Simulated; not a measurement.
# 2H-MoSSe bilayer (AA) in a perpendicular field, part 3 of 4

Aim: how the 2H-MoSSe bilayer (AA) screens a field along its normal, and what the field does to its bands. A positive field points along +c.

Plane-wave DFT, PBE-D3(BJ), built-in PAW (the session's first sound run).

So far, gap along the path (eV): step 3 (single point, field 0) 0.996; step 5 (field -0.03 V/Å) 1.04; step 6 (field 0.15 V/Å) 0.800; step 7 (field 0.25 V/Å) 0.673; step 8 (field -0.25 V/Å) 1.30.

## 9. Response, atoms held

This step: plane-wave DFT, PBE-D3(BJ), built-in PAW; response to a field along the normal, atoms held.

The dipoles give the slope, and the difference of two potentials shows where the field is screened.

This step gave:

```yaml
equivalent_conductor_thickness_p_eps_0ae: 10.87 Å
distance_between_the_outer_atoms: 10.07 Å
```

Dipole of the cell against applied field:

```
applied field (V/Å)  dipole of the cell (e·Å)
             -0.250                    -0.206
             -0.030                   -0.0877
              0.000                   -0.0716
              0.030                   -0.0554
              0.150                   0.00917
              0.250                    0.0632
```

Local field over the applied field, running mean. From the potentials at -0.03 and 0.03 V/Å; running mean over 2.5 Å. The local field over applied field by z:

z (Å), local field over applied field and a bar:
```
      4.5      0.998 ##############################
      5.0      0.995 ##############################
      5.5      0.985 ##############################
      6.0      0.960 #############################
      6.5      0.898 ###########################
      7.0      0.781 #######################
      7.5      0.618 ##################
      8.0      0.442 #############
      8.5      0.270 #######
      9.0      0.137 ###
      9.5      0.068 #
     10.0      0.041 
     10.5      0.031 
     11.0      0.041 
     11.5      0.060 #
     12.0      0.106 ##
     12.5      0.204 #####
     13.0      0.321 #########
     13.5      0.407 ############
     14.0      0.434 ############
     14.5      0.397 ###########
     15.0      0.300 ########
     15.5      0.180 #####
     16.0      0.090 ##
     16.5      0.050 #
     17.0      0.037 
     17.5      0.034 
     18.0      0.051 #
     18.5      0.083 ##
     19.0      0.161 ####
     19.5      0.300 ########
     20.0      0.473 ##############
     20.5      0.647 ###################
     21.0      0.805 ########################
     21.5      0.914 ###########################
     22.0      0.967 #############################
     22.5      0.988 ##############################
     23.0      0.996 ##############################
     23.5      0.999 ##############################
```

Electrons, planar mean, per unit field. Table of induced electron density by z:

```
z (Å)  induced electron density (e/Å³ per V/Å)
  4.5                                   7.1e-6
  5.0                                   2.2e-5
  5.5                                   6.7e-5
  6.0                                   1.9e-4
  6.5                                   5.2e-4
  7.0                                  0.00128
  7.5                                  0.00271
  8.0                                  0.00354
  8.5                                  0.00151
  9.0                                   8.2e-4
  9.5                                   5.0e-4
 10.0                                  -7.5e-4
 10.5                                   4.1e-5
 11.0                                   3.5e-4
 11.5                                  -1.2e-5
 12.0                                  -7.4e-4
 12.5                                  -8.4e-4
 13.0                                 -0.00289
 13.5                                 -0.00204
 14.0                                   2.2e-4
 14.5                                  0.00232
 15.0                                  0.00259
 15.5                                   8.1e-4
 16.0                                   6.2e-4
 16.5                                   4.3e-5
 17.0                                  -6.0e-4
 17.5                                   1.6e-4
 18.0                                   2.7e-4
 18.5                                  -2.0e-4
 19.0                                  -9.6e-4
 19.5                                 -0.00175
 20.0                                 -0.00362
 20.5                                 -0.00251
 21.0                                 -0.00111
 21.5                                  -4.2e-4
 22.0                                  -1.5e-4
 22.5                                  -5.1e-5
 23.0                                  -1.7e-5
 23.5                                  -5.3e-6
```

The smaller of the gaps on the path and on the k-mesh, counted as 0 under 0.03 eV. Gap against applied field:

```
applied field (V/Å)  gap (eV)
             -0.250      1.30
             -0.030      1.04
              0.000     0.996
              0.030     0.957
              0.150     0.800
              0.250     0.673
```

By hand: between -0.03 and 0.03 V/Å the dipole changes by 0.03225 e·Å, a slope of 0.5374 e·Å²/V. A perfect conductor of thickness t has p = ε₀AEt, so t = 180.95 × 0.5374 / 8.949 = 10.87 Å (e/ε₀ = 180.95 V·Å, A in Å²).

The induced dipole is that of a conductor 10.87 Å thick.

## 10. Field on, atoms free, field 0.1 V/Å

This step: plane-wave DFT, PBE-D3(BJ), built-in PAW.

Now the atoms may follow the field. A weak field makes forces of meV/Å to tens of meV/Å, so the force tolerance is set well below the usual one.

input.yaml reads:

```yaml
crystal:
  lattice:
    - [3.2146149113, 0.0, 0.0]
    - [-1.6073074557, 2.7839381766, 0.0]
    - [0.0, 0.0, 28.0660873164]
  atoms:
    - { symbol: Se, position: [0.3333333333, 0.6666666667, 0.3206717024] }
    - { symbol: Mo, position: [0.0, 0.0, 0.3816048898] }
    - { symbol: S, position: [0.3333333333, 0.6666666667, 0.4361925384] }
    - { symbol: Se, position: [0.3333333333, 0.6666666667, 0.5637581819] }
    - { symbol: Mo, position: [0.0, 0.0, 0.6246657612] }
    - { symbol: S, position: [0.3333333333, 0.6666666667, 0.6793282976] }
kpoints:
  mp_grid: { grid: [12, 12, 1] }
hamiltonian:
  xc: pbe
  dispersion: d3bj
scf:
  occupations: { method: fermi_dirac, width: 0.02585 }
  convergence: { dr2_threshold: 1.0e-10 }
efield:
  axis: 3
  dipole_correction: true
  ramp_position: 0.97
  ramp_width: 0.06
  amplitude: 0.1
relax:
  f_tol: 0.001
  max_steps: 60
output:
  write_potential: true
  write_density: true
  volumetric_format: npy
```

Run with:

```bash
$ dft run input.yaml --threads 4 --pin off --max-ram 6144MiB --backend cpu --events-out ev --progress --plain --runs-dir out
```

Numbers of over 12 decimals in the logs are rounded to 6 here.

The program printed:

```text
[...]
Crystal: 6 atoms, lattice volume = 251.172 Å³
Basis set: ecut = 420 eV, 4989 PW (Γ), exchange–correlation on 48×48×384 points (8 copies of the dense FFT grid, shifted against one another)
Bands: 44, of which v1, the nominal top of the filled ones, is band 36 counted from 1 (35 counted from 0)
Symmetry: 6 space group operations
[...]
k-points: 19 of 144 (time reversal used)
[...]
SCF iter   1: F=—  HF=-22663.630125 eV  |F-HF|=—  |Δ(HF+E_count)|=         —  Δρ=5.31e-2  dr2=1.08e1  ethr=3.10e-3  p=0.062 e·Å  D=4.44e-2 V/Å  ΔV_dip=-1.24 eV  dr2_dipole=1.68e-1  V_vac-E_F(+/−)=5.83/4.50 eV  ⟨swp⟩=11.4  Hψ=3997  notcnv=0
[...]
SCF iter  15: F=-22661.162615 eV  HF=-22661.162615 eV  |F-HF|=2.55e-10  |Δ(HF+E_count)|=   1.96e-9  Δρ=1.59e-7  dr2=8.85e-11  ethr=1.00e-12  p=-0.018 e·Å  D=-1.28e-2 V/Å  ΔV_dip=0.36 eV  dr2_dipole=5.62e-13  V_vac-E_F(+/−)=6.23/3.30 eV  ⟨swp⟩=6.5  Hψ=5113  notcnv=0
SCF 1 converged in 15 iterations: F = -22661.162615 eV  dr2 = 8.85e-11
[...]
relax step   1: F+E_penalty+E_count = -22661.16261521 eV  Δ(F+E_penalty+E_count) = +0.000e0 eV  max|allowed force component| = 8.075e-3 eV/Å  Δτ_max = 0.0000 Å  (15 SCF iters, accepted)
[...]
SCF iter   9: F=-22661.162616 eV  HF=-22661.162616 eV  |F-HF|=1.67e-10  |Δ(HF+E_count)|=  5.93e-10  Δρ=8.51e-8  dr2=3.09e-11  ethr=1.00e-12  p=-0.018 e·Å  D=-1.27e-2 V/Å  ΔV_dip=0.36 eV  dr2_dipole=5.91e-14  V_vac-E_F(+/−)=6.23/3.30 eV  ⟨swp⟩=6.4  Hψ=4741  notcnv=0
SCF 2 converged in 9 iterations: F = -22661.162616 eV  dr2 = 3.09e-11
relax step   2: F+E_penalty+E_count = -22661.16261637 eV  Δ(F+E_penalty+E_count) = -1.164e-6 eV  max|allowed force component| = 3.521e-3 eV/Å  Δτ_max = 0.0019 Å  (9 SCF iters, accepted)
SCF iter   1: F=—  HF=-22661.162644 eV  |F-HF|=—  |Δ(HF+E_count)|=         —  Δρ=9.78e-5  dr2=1.81e-5  ethr=2.56e-7  p=-0.018 e·Å  D=-1.27e-2 V/Å  ΔV_dip=0.36 eV  dr2_dipole=3.91e-8  V_vac-E_F(+/−)=6.23/3.30 eV  ⟨swp⟩=2.1  Hψ=1544  notcnv=0  defer=30
[...]
SCF iter   9: F=-22661.162618 eV  HF=-22661.162618 eV  |F-HF|=6.91e-11  |Δ(HF+E_count)|=  3.49e-10  Δρ=5.04e-8  dr2=1.11e-11  ethr=1.00e-12  p=-0.018 e·Å  D=-1.28e-2 V/Å  ΔV_dip=0.36 eV  dr2_dipole=1.34e-13  V_vac-E_F(+/−)=6.23/3.30 eV  ⟨swp⟩=7.7  Hψ=4264  notcnv=0
SCF 3 converged in 9 iterations: F = -22661.162618 eV  dr2 = 1.11e-11
relax step   3: F+E_penalty+E_count = -22661.16261771 eV  Δ(F+E_penalty+E_count) = -1.341e-6 eV  max|allowed force component| = 6.275e-4 eV/Å  Δτ_max = 0.0013 Å  (9 SCF iters, accepted)
[...]
the band table was solved once a step of the walk had ended and its energy, with any forces and stress, was formed, with the checks that follow a solve (4284 applications of the Hamiltonian). They found nothing against the state; the energy, forces and stress were not computed again (output.eigenvalues in the input reference)
[...]
SCF converged after 9 iterations
Free energy (F): -22661.162618 eV
[...]
Internal energy: -22661.162618 eV  (E = F + TS)
E sigma→0 (E₀):  -22661.162618 eV
Fermi energy:    2.839348 eV
Dipole field:    D = -0.012761 V/Å  (p = -0.017713 e·Å, saw-weighted, corrected)
Work function:   not extracted (applied field tilts the vacuum); planar V_es + V_field profile in the machine report
[...]
--- Forces (eV/Å), atoms counted from 1 ---
  atom   1  Se    -0.00000000     0.00000000    -0.00039995
  atom   2  Mo    -0.00000000     0.00000000     0.00027473
  atom   3  S     -0.00000000     0.00000000     0.00023845
  atom   4  Se    -0.00000000     0.00000000    -0.00062631
  atom   5  Mo    -0.00000000     0.00000000     0.00036237
  atom   6  S     -0.00000000     0.00000000     0.00015786
  max |Σ_I F_I| component: 7.15e-6 eV/Å
--- Band table (eV; the first three rows and the last of 19) ---
  k-point 0: bands = [... 32 lower, 1.2758, 1.2758, 1.6641, 2.4028, 4.4886, 4.4886, 4.8236, 4.8236, ... 4 higher]
  k-point 1: bands = [... 32 lower, 1.1368, 1.2059, 1.7364, 2.3528, 4.3037, 4.4243, 4.5690, 4.7661, ... 4 higher]
  k-point 2: bands = [... 32 lower, 0.9032, 1.0447, 1.6016, 2.1338, 3.7413, 4.1847, 4.3156, 4.6926, ... 4 higher]
  k-point 18: bands = [... 32 lower, -0.5304, 0.3014, 1.5976, 2.4113, 3.2772, 4.0940, 4.3747, 4.9689, ... 4 higher]
--- Relaxed structure (3 steps of the walk, 3 accepted, 0 SCFs on fresh bases) ---
  F+E_penalty+E_count = -22661.16261771 eV   max|allowed force component| = 6.275e-4 eV/Å
  atoms:
    - { symbol: Se, position: [0.333333, 0.666667, 0.320693] }
    - { symbol: Mo, position: [0, -3.700743415524894e-17, 0.381615] }
    - { symbol: S, position: [0.333333, 0.666667, 0.436213] }
    - { symbol: Se, position: [0.333333, 0.666667, 0.563746] }
    - { symbol: Mo, position: [0, -3.7007434155248937e-17, 0.624641] }
    - { symbol: S, position: [0.333333, 0.666667, 0.679313] }
```

Run time: 18 s. Hardware: 4 threads of Arm Neoverse V1, shared host; peak memory 0.63 GiB; 67 s of CPU time.

No atom moved by 0.005 Å in the relaxation.

Numbers from this step:

```yaml
dipole_along_the_normal: -0.01771 e·Å
```

The relaxation took 3 steps and lowered the energy by 2.5e-6 eV; the largest force on the free atoms ends at 6.3e-4 eV/Å.

The dipole is -0.0177 e·Å, 0.0539 e·Å from its value without field, and the gap on the mesh 0.866 eV.

## 11. Relaxing in the field, field -0.1 V/Å

The opposite sign, again from the field-free geometry; the difference of the two cancels what relaxes without a field.

input.yaml, as its differences from that of step 10:

```diff
@@ -25,3 +25,3 @@
   ramp_width: 0.06
-  amplitude: 0.1
+  amplitude: -0.1
 relax:
```

The program printed:

```text
[...]
Crystal: 6 atoms, lattice volume = 251.172 Å³
Basis set: ecut = 420 eV, 4989 PW (Γ), exchange–correlation on 48×48×384 points (8 copies of the dense FFT grid, shifted against one another)
Bands: 44, of which v1, the nominal top of the filled ones, is band 36 counted from 1 (35 counted from 0)
Symmetry: 6 space group operations
[...]
F+E_penalty+E_count = -22661.17692724 eV   max|allowed force component| = 5.295e-4 eV/Å
  atoms:
    - { symbol: Se, position: [0.333333, 0.666667, 0.320625] }
    - { symbol: Mo, position: [0, -3.7007434155248937e-17, 0.381570] }
    - { symbol: S, position: [0.333333, 0.666667, 0.436150] }
    - { symbol: Se, position: [0.333333, 0.666667, 0.563793] }
    - { symbol: Mo, position: [0, -3.700743415524894e-17, 0.624714] }
    - { symbol: S, position: [0.333333, 0.666667, 0.679370] }
[key lines of the parts left out:]
SCF converged after 9 iterations
Free energy (F): -22661.176927 eV
Fermi energy:    2.850347 eV
Dipole field:    D = -0.090288 V/Å  (p = -0.125325 e·Å, saw-weighted, corrected)
```

Elapsed: 19 s, on 4 threads; peak memory 0.64 GiB; 72 s of CPU time.

No atom moved by 0.005 Å in the relaxation.

Numbers from this step:

```
gap on the k-mesh       : 1.125 eV
dipole along the normal : -0.1253 e·Å
```

The relaxation took 3 steps and lowered the energy by 3.3e-6 eV; the largest force on the free atoms ends at 5.3e-4 eV/Å.

The dipole is -0.125 e·Å, -0.0538 e·Å from its value without field, and the gap on the mesh 1.125 eV.

## 12. Response, atoms relaxed

This step: plane-wave DFT, PBE-D3(BJ), built-in PAW; response to a field along the normal, atoms relaxed.

The same analysis on the two relaxed runs holds the ionic part too; their mesh is coarser, so small differences from the held value can come from that.

This step gave:

| Item | Value |
| --- | --- |
| equivalent conductor thickness p/(ε₀AE) | 10.88 Å |

Dipole of the cell against applied field:

```
applied field (V/Å)  dipole of the cell (e·Å)
            -0.1000                    -0.125
             0.1000                   -0.0177
```

The local field over applied field oscillates, so the rows of the table below give means over windows of 1 Å about each position, cut where the curve ends. Its maxima inside the range that stand out by 2 % of the span (Å: value): 10.5: 0.0552, 14.2: 0.472, 16.7: 0.136, 18.4: 0.210. Its minima: 9.9: -0.0154, 11.5: -0.0447, 15.9: 0.0376, 17.4: 0.0361, 19.0: 0.121.

Local field over the applied field, running mean. From the potentials at -0.1 and 0.1 V/Å; running mean over 2.5 Å. Table of local field over applied field by z; means over each step:

```
z (Å)  local field over applied field
    5                           0.994
    6                           0.958
    7                           0.804
    8                           0.438
    9                           0.150
   10                         0.00780
   11                          0.0243
   12                          0.0881
   13                           0.305
   14                           0.438
   15                           0.289
   16                          0.0755
   17                          0.0910
   18                           0.129
   19                           0.159
   20                           0.461
   21                           0.759
   22                           0.958
   23                           0.995
```

Electrons, planar mean, per unit field. Table of induced electron density by z:

```
z (Å)  induced electron density (e/Å³ per V/Å)
  4.5                                   8.6e-6
  5.0                                   2.0e-5
  5.5                                   6.4e-5
  6.0                                   1.8e-4
  6.5                                   4.7e-4
  7.0                                  0.00108
  7.5                                  0.00178
  8.0                                   8.8e-5
  8.5                                  -0.0186
  9.0                                   4.0e-4
  9.5                                   0.0186
 10.0                                 -0.00494
 10.5                                 -0.00557
 11.0                                  0.00729
 11.5                                  0.00176
 12.0                                   1.7e-4
 12.5                                   4.5e-4
 13.0                                  0.00140
 13.5                                  -5.3e-4
 14.0                                   7.5e-4
 14.5                                  0.00343
 15.0                                  0.00624
 15.5                                   0.0271
 16.0                                  -0.0224
 16.5                                 -0.00199
 17.0                                   0.0146
 17.5                                  0.00186
 18.0                                  -0.0147
 18.5                                 -0.00191
 19.0                                 -0.00268
 19.5                                 -0.00435
 20.0                                 -0.00672
 20.5                                 -0.00331
 21.0                                 -0.00128
 21.5                                  -4.5e-4
 22.0                                  -1.6e-4
 22.5                                  -5.4e-5
 23.0                                  -1.7e-5
 23.5                                  -5.4e-6
```

The induced dipole is that of a conductor 10.88 Å thick.

(Part 3 of 4 ends here.)

[Logs are printed without paths, hosts, clocks, repeated set-up lines and the standing remarks that a program may print on its own settings, such as how far it seeks lower states.]

[Hosts, paths, dates, database ids (printed as entryN), source tags and the programs' standing remarks are cut or masked in the printed files.]

[Maps of the electrostatic potential energy from the program leave out the sawtooth potential of an applied field or a dipole correction, so their vacuum need not be flat; planar profiles and work functions include it.]
